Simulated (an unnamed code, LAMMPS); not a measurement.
# Squeezing and shearing amorphous 81SiO2-19TiO2 (mol %) (96 atoms), part 2 of 3

Aim: relax amorphous 81SiO2-19TiO2 (mol %) (96 atoms), then change its volume and shape to read moduli from the stress.

unnamed code; Kohn-Sham DFT, PBE, PAW (set soft_2), plane waves.

The cell: 26 Si, 6 Ti and 64 O. The quench rate of 50 K/ps is many orders above laboratory rates. The starting topology of bonds comes from the classical model. Only the Γ point is sampled.

So far. Step 2 (Single point at the start): The r.m.s. force at the start is 0.87 eV/Å. Step 3 (Cell and atoms relaxed): The relaxation converged after 9 steps, with a largest force component of 0.021 eV/Å.

### Step 4. Single point at the relaxed geometry

The electronic structure is read at the final geometry, in a run of its own.

Input file input.yaml:

```yaml
crystal:
  lattice:
    - [11.40294, -0.13358, 0.11493]
    - [-0.13358, 11.64605, 0.44216]
    - [0.11493, 0.44216, 11.24417]
  atoms:
    - { symbol: Si, position: [0.28106, 0.61464, 0.77556] }
    - { symbol: Si, position: [0.94249, 0.45043, 0.68493] }
    - { symbol: Si, position: [0.67512, 0.85553, 0.25024] }
    - { symbol: Si, position: [0.74872, 0.24371, 0.70223] }
    - { symbol: Si, position: [0.06271, 0.51078, 0.91948] }
    - { symbol: Si, position: [0.43428, 0.76742, 0.60996] }
    [... 84 atom lines left out ...]
    - { symbol: O, position: [0.13257, 0.97751, 0.20633] }
    - { symbol: O, position: [0.74957, 0.74724, 0.59415] }
    - { symbol: O, position: [0.44788, 0.03897, 0.06358] }
    - { symbol: O, position: [0.69616, 0.28386, 0.82888] }
    - { symbol: O, position: [0.38915, 0.59048, 0.86668] }
    - { symbol: O, position: [0.02045, 0.31953, 0.41822] }
kpoints:
  mp_grid: { grid: [1, 1, 1] }
hamiltonian:
  xc: pbe
scf:
  occupations: { method: fermi_dirac, width: 0.025 }
output:
  forces: true
  stress: true
  populations: true
  dos:
    method: { smearing: { sigma: 0.15 } }
    de: 0.1
    projected: { site_lists: { O: [O], Si: [Si], Ti: [Ti] } }
  eigenvalues: true
  write_density: true
  write_potential: true
  volumetric_format: npy
  elf: true
```

Run with:

```bash
$ dft run input.yaml --threads 4 --pin off --max-ram 8192MiB --backend cpu --events-out ev --progress --plain --runs-dir out
```

Numbers of over 12 decimals in the logs are rounded to 6 here.

What it wrote:

```text
[...]
Crystal: 96 atoms, lattice volume = 1490.620 Å³
Basis set: ecut = 420 eV, 29079 PW (Γ), exchange–correlation on 160×160×160 points (8 copies of the dense FFT grid, shifted against one another)
Bands: 376, of which v1, the nominal top of the filled ones, is band 280 counted from 1 (279 counted from 0)
Symmetry: 1 space group operations
[...]
k-points: 1
[...]
SCF iter   1: F=—  HF=-67950.683702 eV  |F-HF|=—  |Δ(HF+E_count)|=         —  Δρ=2.52e-3  dr2=1.38e-1  ethr=1.77e-3  ⟨swp⟩=5.0  Hψ=1520  notcnv=0  defer=66
[...]
SCF iter  11: F=-67950.693736 eV  HF=-67950.693736 eV  |F-HF|=2.76e-9  |Δ(HF+E_count)|=   7.87e-9  Δρ=8.27e-7  dr2=8.81e-9  ethr=1.79e-11  ⟨swp⟩=8.0  Hψ=1971  notcnv=0
SCF 1 converged in 11 iterations: F = -67950.693736 eV  dr2 = 8.81e-9
[...]
WARN: The input density's exchange-correlation potential varies sharply where the density is thin. Do not read a vacuum level from v_tot or v_xc, or from such a field of the output density. On a cell that repeats whose density bears no net charge and no dipole along the vacuum's axis use v_es (v_loc + v_h of the components); [...]
SCF converged after 11 iterations
Free energy (F): -67950.693736 eV
[...]
Internal energy: -67950.693736 eV  (E = F + TS)
E sigma→0 (E₀):  -67950.693736 eV
Fermi energy:    3.104439 eV
[...]
--- Forces (eV/Å), atoms counted from 1 ---
  atom   1  Si    -0.00178389     0.00050069    -0.00605836
  atom   2  Si     0.00607430     0.00443275     0.00030539
  atom   3  Si     0.00210250    -0.00878697     0.00188184
  atom   4  Si    -0.00038358     0.00350814    -0.00096221
  atom   5  Si     0.00354382     0.00282189    -0.00056298
  atom   6  Si    -0.00616426    -0.00729444    -0.00131573
  atom   7  Si    -0.00109109    -0.00345414     0.00268976
  atom   8  Si    -0.00056006     0.00451068     0.00207600
  atom   9  Si    -0.00438985    -0.00149991     0.00137121
  atom  10  Si    -0.00378979     0.00073321     0.00509420
  atom  11  Si    -0.00043584     0.00211719    -0.00023882
  atom  12  Si    -0.00124643    -0.00468656     0.00253522
  atom  13  Si     0.00137968    -0.00535568    -0.00476471
  atom  14  Si     0.00667982     0.00180930    -0.00020044
[...]
atom  95  O      0.00781278    -0.00065260     0.00155610
  atom  96  O     -0.00097651     0.00256181    -0.00065238
  max |Σ_I F_I| component: 3.59e-5 eV/Å
--- Stress (GPa, compression-positive) ---
        0.008404      -0.000417       0.001677
       -0.000417       0.010946       0.002886
        0.001677       0.002885       0.005118
  P = ⅓ Tr σ = 0.0082 GPa (0.082 kbar)
--- Band table (eV) ---
[...]
--- Löwdin populations: 96 sites ---
  site symbol       q [e]
     0     Si      2.2421
     1     Si      2.2074
     2     Si      2.2408
[...]
95      O      6.7674
  spilling = 0.011235 (of n_electrons = 560.000000)
```

It took 31 s on 4 threads of Arm Neoverse V1, shared host; peak memory 1.9 GiB.

The program notes that the exchange-correlation potential is rough where the density is thin.

Numbers from this run:

| Quantity | Value |
| --- | --- |
| free energy | -67950.6937 eV |
| free energy per atom | -707.8197 eV/atom |
| SCF cycles | 11 |
| pressure | 0.008156 GPa |
| r.m.s. force component | 0.00336 eV/Å |
| longest force | 0.02092 eV/Å |
| Fermi energy | 3.104 eV |
| gap (highest filled to lowest empty level) | 3.673 eV |
| spilling of the projection | 0.01124 |

### Step 5. Volume -3 %

The relaxed cell is scaled evenly and the atoms are relaxed again; the stress at the end gives one point of P(V).

input.yaml, the sections that differ from step 4:

```yaml
crystal:
  lattice:
    - [11.28775, -0.13223, 0.11377]
    - [-0.13223, 11.52841, 0.43769]
    - [0.11377, 0.43769, 11.13058]
  atoms:
    [... the 96 atom lines of step 4 ...]
output:
  forces: true
  eigenvalues: true
  stress: true
relax:
  f_tol: 0.05
  max_steps: 70
# kpoints, hamiltonian, scf: as in step 4
```

What it wrote:

```text
Warning: output.stress: scf.convergence.dr2_threshold = 1e-7 eV (the SCF's general default) is looser than the 9.6e-9 eV advised for a printed stress (1e-10 eV for each atom of the cell: 96). What an SCF threshold leaves in a stress goes as its square root, and in the free energy as the threshold itself, and one threshold admits the most on a small cell: [...]
[...]
Crystal: 96 atoms, lattice volume = 1445.901 Å³
Basis set: ecut = 420 eV, 28287 PW (Γ), exchange–correlation on 160×160×150 points (8 copies of the dense FFT grid, shifted against one another)
Bands: 376, of which v1, the nominal top of the filled ones, is band 280 counted from 1 (279 counted from 0)
Symmetry: 1 space group operations
[...]
k-points: 1
[...]
SCF iter   1: F=—  HF=-67950.033085 eV  |F-HF|=—  |Δ(HF+E_count)|=         —  Δρ=2.54e-3  dr2=1.24e-1  ethr=1.77e-3  ⟨swp⟩=5.0  Hψ=1520  notcnv=0  defer=67
[...]
SCF iter   5: F=—  HF=-67950.047533 eV  |F-HF|=—  |Δ(HF+E_count)|=   1.16e-4  Δρ=1.37e-4  dr2=2.57e-4  ethr=3.17e-7  ⟨swp⟩=2.0  Hψ=566  notcnv=0  defer=91
SCF iter   6: F=-67950.047571 eV  HF=-67950.047581 eV  |F-HF|=1.01e-5  |Δ(HF+E_count)|=   4.86e-5  Δρ=6.31e-5  dr2=5.14e-5  ethr=1.12e-8  ⟨swp⟩=14.0  Hψ=2292  notcnv=0
SCF 1 converged in 6 iterations: F = -67950.047571 eV  dr2 = 5.14e-5
[...]
relax step   1: F+E_penalty+E_count = -67950.04757113 eV  Δ(F+E_penalty+E_count) = +0.000e0 eV  max|allowed force component| = 4.675e-1 eV/Å  Δτ_max = 0.0000 Å  (6 SCF iters, dr2 threshold 6.25e-5 eV, accepted)
[...]
relax step   2: F+E_penalty+E_count = -67950.30900894 eV  Δ(F+E_penalty+E_count) = -2.614e-1 eV  max|allowed force component| = 3.128e-1 eV/Å  Δτ_max = 0.0501 Å  (7 SCF iters, dr2 threshold 1.37e-5 eV, accepted)
[...]
relax step   3: F+E_penalty+E_count = -67950.46901168 eV  Δ(F+E_penalty+E_count) = -1.600e-1 eV  max|allowed force component| = 1.935e-1 eV/Å  Δτ_max = 0.0724 Å  (8 SCF iters, dr2 threshold 6.11e-6 eV, accepted)
relax step   4: F+E_penalty+E_count = -67950.52118992 eV  Δ(F+E_penalty+E_count) = -5.218e-2 eV  max|allowed force component| = 1.028e-1 eV/Å  Δτ_max = 0.1363 Å  (8 SCF iters, dr2 threshold 1.43e-5 eV, accepted)
relax step   5: F+E_penalty+E_count = -67950.51647015 eV  Δ(F+E_penalty+E_count) = +4.720e-3 eV  max|allowed force component| = 1.593e-1 eV/Å  Δτ_max = 0.1016 Å  (9 SCF iters, dr2 threshold 2.98e-6 eV, rejected (line search))
[...]
relax step   6: F+E_penalty+E_count = -67950.52855456 eV  Δ(F+E_penalty+E_count) = -7.365e-3 eV  max|allowed force component| = 3.555e-2 eV/Å  Δτ_max = 0.0298 Å  (11 SCF iters, accepted)
SCF converged after 11 iterations
Free energy (F): -67950.528555 eV
[...]
Internal energy: -67950.528555 eV  (E = F + TS)
E sigma→0 (E₀):  -67950.528555 eV
Fermi energy:    3.404098 eV
[...]
Σ components = -67950.528555   (vs F -67950.528555, Δ=0.00e0)
--- Forces (eV/Å), atoms counted from 1 ---
  atom   1  Si    -0.01181826     0.00457068     0.00516440
  atom   2  Si    -0.00167152     0.00806339     0.00742303
  atom   3  Si     0.00034278     0.00888834    -0.00731104
  atom   4  Si     0.01287314     0.00349420     0.01623386
[...]
atom  96  O      0.00503372    -0.00582135     0.00985047
  max |Σ_I F_I| component: 5.36e-5 eV/Å
--- Stress (GPa, compression-positive) ---
        1.423994       0.081664      -0.079064
        0.081665       1.014105      -0.037228
       -0.079064      -0.037229       1.340253
  P = ⅓ Tr σ = 1.2595 GPa (12.595 kbar)
--- Band table (eV) ---
[...]
--- Relaxed structure (6 steps of the walk, 5 accepted, 0 SCFs on fresh bases) ---
  F+E_penalty+E_count = -67950.52855456 eV   max|allowed force component| = 3.555e-2 eV/Å
  atoms:
    - { symbol: Si, position: [0.282844, 0.615015, 0.776679] }
    - { symbol: Si, position: [0.945301, 0.449258, 0.685201] }
    - { symbol: Si, position: [0.671526, 0.853569, 0.248387] }
    - { symbol: Si, position: [0.751678, 0.242314, 0.698046] }
[...]
- { symbol: O, position: [0.019924, 0.322376, 0.423508] }
```

Elapsed: 2 min, on 4 threads; peak memory 1.9 GiB; 7.7 min of CPU time.

The program notes that the SCF threshold is loose for the stress.

The relaxation converged after 6 steps, 0.481 eV below its start, with a largest force component of 0.036 eV/Å.

Volume -3 %: the energy stands 0.165 eV above that of the reference, at a pressure of 1.26 GPa.

### Step 6. Volume +3 %

The relaxed cell is scaled to another volume.

Input and log are left out; they have the form of those shown for this kind of step.

Run time: 2.3 min. Hardware: 4 threads of Arm Neoverse V1, shared host; peak memory 2 GiB; 9 min of CPU time.

The relaxation converged after 7 steps, 0.419 eV below its start, with a largest force component of 0.024 eV/Å.

Volume +3 %: the energy stands 0.165 eV above that of the reference, at a pressure of -1.25 GPa.

### Step 7. Volume -6 %

The relaxed cell is scaled to another volume.

input.yaml, the sections that differ from step 5:

```yaml
crystal:
  lattice:
    - [11.17016, -0.13085, 0.11258]
    - [-0.13085, 11.40831, 0.43313]
    - [0.11258, 0.43313, 11.01463]
  atoms:
    [... the 96 atom lines of step 4 ...]
# kpoints, hamiltonian, scf, output, relax: as in step 5
```

What it wrote:

```text
[...]
Crystal: 96 atoms, lattice volume = 1401.182 Å³
Basis set: ecut = 420 eV, 27389 PW (Γ), exchange–correlation on 150×160×150 points (8 copies of the dense FFT grid, shifted against one another)
Bands: 376, of which v1, the nominal top of the filled ones, is band 280 counted from 1 (279 counted from 0)
Symmetry: 1 space group operations
[...]
k-points: 1
[...]
SCF iter   1: F=—  HF=-67947.912931 eV  |F-HF|=—  |Δ(HF+E_count)|=         —  Δρ=2.59e-3  dr2=1.13e-1  ethr=1.77e-3  ⟨swp⟩=5.0  Hψ=1520  notcnv=0  defer=66
[...]
SCF iter   6: F=—  HF=-67947.929403 eV  |F-HF|=—  |Δ(HF+E_count)|=   4.92e-5  Δρ=8.73e-5  dr2=1.31e-4  ethr=8.51e-8  ⟨swp⟩=2.0  Hψ=558  notcnv=0  defer=91
SCF iter   7: F=-67947.929356 eV  HF=-67947.929372 eV  |F-HF|=1.58e-5  |Δ(HF+E_count)|=   3.08e-5  Δρ=3.47e-5  dr2=2.14e-5  ethr=1.12e-8  ⟨swp⟩=13.0  Hψ=2394  notcnv=0
SCF 1 converged in 7 iterations: F = -67947.929356 eV  dr2 = 2.14e-5
[...]
relax step   1: F+E_penalty+E_count = -67947.92935631 eV  Δ(F+E_penalty+E_count) = +0.000e0 eV  max|allowed force component| = 9.941e-1 eV/Å  Δτ_max = 0.0000 Å  (7 SCF iters, dr2 threshold 6.25e-5 eV, accepted)
[...]
relax step   2: F+E_penalty+E_count = -67949.02165889 eV  Δ(F+E_penalty+E_count) = -1.092e0 eV  max|allowed force component| = 6.668e-1 eV/Å  Δτ_max = 0.0993 Å  (7 SCF iters, dr2 threshold 6.18e-5 eV, accepted)
[...]
relax step   3: F+E_penalty+E_count = -67949.71669983 eV  Δ(F+E_penalty+E_count) = -6.950e-1 eV  max|allowed force component| = 4.227e-1 eV/Å  Δτ_max = 0.1542 Å  (8 SCF iters, dr2 threshold 2.78e-5 eV, accepted)
relax step   4: F+E_penalty+E_count = -67949.94395402 eV  Δ(F+E_penalty+E_count) = -2.273e-1 eV  max|allowed force component| = 3.435e-1 eV/Å  Δτ_max = 0.2000 Å  (7 SCF iters, dr2 threshold 7.18e-5 eV, accepted)
relax step   5: F+E_penalty+E_count = -67949.96175972 eV  Δ(F+E_penalty+E_count) = -1.781e-2 eV  max|allowed force component| = 3.302e-1 eV/Å  Δτ_max = 0.2000 Å  (8 SCF iters, dr2 threshold 4.74e-5 eV, accepted)
relax step   6: F+E_penalty+E_count = -67949.99856130 eV  Δ(F+E_penalty+E_count) = -3.680e-2 eV  max|allowed force component| = 2.190e-1 eV/Å  Δτ_max = 0.0841 Å  (7 SCF iters, dr2 threshold 7.20e-5 eV, accepted)
relax step   7: F+E_penalty+E_count = -67950.00714398 eV  Δ(F+E_penalty+E_count) = -8.583e-3 eV  max|allowed force component| = 2.981e-2 eV/Å  Δτ_max = 0.0261 Å  (6 SCF iters, dr2 threshold 2.11e-5 eV, accepted)
[...]
relax step   8: F+E_penalty+E_count = -67950.00714713 eV  Δ(F+E_penalty+E_count) = -3.143e-6 eV  max|allowed force component| = 3.005e-2 eV/Å  Δτ_max = 0.0000 Å  (5 SCF iters, accepted)
SCF converged after 5 iterations
Free energy (F): -67950.007147 eV
[...]
Internal energy: -67950.007147 eV  (E = F + TS)
E sigma→0 (E₀):  -67950.007147 eV
Fermi energy:    3.715350 eV
[...]
Σ components = -67950.007147   (vs F -67950.007147, Δ=0.00e0)
--- Forces (eV/Å), atoms counted from 1 ---
  atom   1  Si    -0.01969198    -0.00559164    -0.00331383
  atom   2  Si     0.01014607     0.00643927    -0.00616607
  atom   3  Si    -0.00474927     0.00772437    -0.01886720
  atom   4  Si     0.00825712     0.00810750    -0.00694286
[...]
atom  96  O      0.00735702    -0.00572522     0.00184636
  max |Σ_I F_I| component: 6.52e-5 eV/Å
--- Stress (GPa, compression-positive) ---
        2.791023       0.114749      -0.174055
        0.114751       1.948907       0.012134
       -0.174056       0.012134       2.593354
  P = ⅓ Tr σ = 2.4444 GPa (24.444 kbar)
--- Band table (eV) ---
[...]
--- Relaxed structure (8 steps of the walk, 8 accepted, 0 SCFs on fresh bases) ---
  F+E_penalty+E_count = -67950.00714713 eV   max|allowed force component| = 3.005e-2 eV/Å
  atoms:
    - { symbol: Si, position: [0.286559, 0.614337, 0.777553] }
    - { symbol: Si, position: [0.950526, 0.444886, 0.684412] }
    - { symbol: Si, position: [0.667470, 0.853056, 0.245470] }
    - { symbol: Si, position: [0.756070, 0.238404, 0.692443] }
[...]
- { symbol: O, position: [0.020257, 0.328275, 0.428836] }
```

It took 2.5 min on 4 threads; peak memory 1.8 GiB.

The relaxation converged after 8 steps, 2.08 eV below its start, with a largest force component of 0.030 eV/Å.

Volume -6 %: the energy stands 0.687 eV above that of the reference, at a pressure of 2.44 GPa.

### Step 8. Volume +6 %

The relaxed cell is scaled to another volume.

Input and log are left out; they have the form of those shown for this kind of step.

The job ended after 2.1 min (4 threads of Arm Neoverse V1, shared host; peak memory 2 GiB; 8.3 min of CPU time).

The relaxation converged after 6 steps, 1.55 eV below its start, with a largest force component of 0.024 eV/Å.

Volume +6 %: the energy stands 0.688 eV above that of the reference, at a pressure of -2.55 GPa.

### Step 9. Volume -10 %

The relaxed cell is scaled to another volume.

Input and log are left out; they have the form of those shown for this kind of step.

It took 3.6 min on 4 threads of Arm Neoverse V1, shared host; peak memory 1.8 GiB; 14 min of CPU time.

The relaxation converged after 11 steps, 6.42 eV below its start, with a largest force component of 0.037 eV/Å.

Volume -10 %: the energy stands 1.85 eV above that of the reference, at a pressure of 4.05 GPa.

### Step 10. Stretched by 1 % along x

The relaxed cell is strained along x alone, which gives the stiffness along x and its coupling to y and z.

input.yaml, the sections that differ from step 7:

```yaml
crystal:
  lattice:
    - [11.51697, -0.13358, 0.11493]
    - [-0.13492, 11.64605, 0.44216]
    - [0.11608, 0.44216, 11.24417]
  atoms:
    [... the 96 atom lines of step 4 ...]
# kpoints, hamiltonian, scf, output, relax: as in step 7
```

What it wrote:

```text
[...]
Crystal: 96 atoms, lattice volume = 1505.526 Å³
Basis set: ecut = 420 eV, 29393 PW (Γ), exchange–correlation on 160×160×160 points (8 copies of the dense FFT grid, shifted against one another)
Bands: 376, of which v1, the nominal top of the filled ones, is band 280 counted from 1 (279 counted from 0)
Symmetry: 1 space group operations
[...]
k-points: 1
[...]
SCF iter   1: F=—  HF=-67950.563648 eV  |F-HF|=—  |Δ(HF+E_count)|=         —  Δρ=2.51e-3  dr2=1.42e-1  ethr=1.77e-3  ⟨swp⟩=5.0  Hψ=1521  notcnv=0  defer=65
[...]
SCF iter   5: F=—  HF=-67950.570937 eV  |F-HF|=—  |Δ(HF+E_count)|=   1.12e-4  Δρ=1.54e-4  dr2=3.54e-4  ethr=3.71e-7  ⟨swp⟩=2.0  Hψ=568  notcnv=0  defer=91
SCF iter   6: F=-67950.570974 eV  HF=-67950.570978 eV  |F-HF|=3.77e-6  |Δ(HF+E_count)|=   4.12e-5  Δρ=6.42e-5  dr2=5.64e-5  ethr=1.12e-8  ⟨swp⟩=13.0  Hψ=2499  notcnv=0
SCF 1 converged in 6 iterations: F = -67950.570974 eV  dr2 = 5.64e-5
[...]
relax step   1: F+E_penalty+E_count = -67950.57097409 eV  Δ(F+E_penalty+E_count) = +0.000e0 eV  max|allowed force component| = 3.959e-1 eV/Å  Δτ_max = 0.0000 Å  (6 SCF iters, dr2 threshold 6.25e-5 eV, accepted)
[...]
relax step   2: F+E_penalty+E_count = -67950.61859798 eV  Δ(F+E_penalty+E_count) = -4.762e-2 eV  max|allowed force component| = 2.385e-1 eV/Å  Δτ_max = 0.0158 Å  (6 SCF iters, dr2 threshold 9.79e-6 eV, accepted)
[...]
relax step   3: F+E_penalty+E_count = -67950.64670189 eV  Δ(F+E_penalty+E_count) = -2.810e-2 eV  max|allowed force component| = 7.138e-2 eV/Å  Δτ_max = 0.0243 Å  (7 SCF iters, dr2 threshold 3.56e-6 eV, accepted)
relax step   4: F+E_penalty+E_count = -67950.65168640 eV  Δ(F+E_penalty+E_count) = -4.985e-3 eV  max|allowed force component| = 6.811e-2 eV/Å  Δτ_max = 0.0600 Å  (10 SCF iters, accepted)
relax step   5: F+E_penalty+E_count = -67950.64984351 eV  Δ(F+E_penalty+E_count) = +1.843e-3 eV  max|allowed force component| = 1.491e-1 eV/Å  Δτ_max = 0.0686 Å  (10 SCF iters, rejected (line search))
[...]
relax step   6: F+E_penalty+E_count = -67950.65501390 eV  Δ(F+E_penalty+E_count) = -3.327e-3 eV  max|allowed force component| = 1.434e-2 eV/Å  Δτ_max = 0.0256 Å  (9 SCF iters, accepted)
SCF converged after 9 iterations
Free energy (F): -67950.655014 eV
[...]
Internal energy: -67950.655014 eV  (E = F + TS)
E sigma→0 (E₀):  -67950.655014 eV
Fermi energy:    3.003108 eV
[...]
Σ components = -67950.655014   (vs F -67950.655014, Δ=0.00e0)
--- Forces (eV/Å), atoms counted from 1 ---
  atom   1  Si     0.00620784    -0.00251625    -0.00721946
  atom   2  Si    -0.00307753    -0.00246192    -0.00342576
  atom   3  Si    -0.00221104     0.00220901     0.00767058
  atom   4  Si    -0.00313714    -0.00462923    -0.00322751
[...]
atom  96  O     -0.00406662     0.00380552    -0.00536423
  max |Σ_I F_I| component: 1.62e-4 eV/Å
--- Stress (GPa, compression-positive) ---
       -0.925721      -0.081308       0.049629
       -0.081308      -0.150060      -0.021497
        0.049629      -0.021497      -0.265889
  P = ⅓ Tr σ = -0.4472 GPa (-4.472 kbar)
--- Band table (eV) ---
[...]
--- Relaxed structure (6 steps of the walk, 5 accepted, 0 SCFs on fresh bases) ---
  F+E_penalty+E_count = -67950.65501390 eV   max|allowed force component| = 1.434e-2 eV/Å
  atoms:
    - { symbol: Si, position: [0.280238, 0.614437, 0.775317] }
    - { symbol: Si, position: [0.941607, 0.450223, 0.684753] }
    - { symbol: Si, position: [0.676964, 0.856357, 0.251268] }
    - { symbol: Si, position: [0.746837, 0.244098, 0.702869] }
[...]
- { symbol: O, position: [0.021047, 0.318339, 0.416165] }
```

Elapsed: 2.1 min, on 4 threads; peak memory 1.9 GiB.

The relaxation converged after 6 steps, 0.0840 eV below its start, with a largest force component of 0.014 eV/Å.

Stretched by 1 % along x: the energy stands 0.0387 eV above that of the reference, at a pressure of -0.447 GPa.

[end of part 2 of 3]

[Logs are printed without paths, hosts, clocks, repeated set-up lines and the standing remarks that a program may print on its own settings, such as how far it seeks lower states.]

[Hosts, paths, dates, database ids (printed as entryN), source tags and the programs' standing remarks are cut or masked in the printed files.]
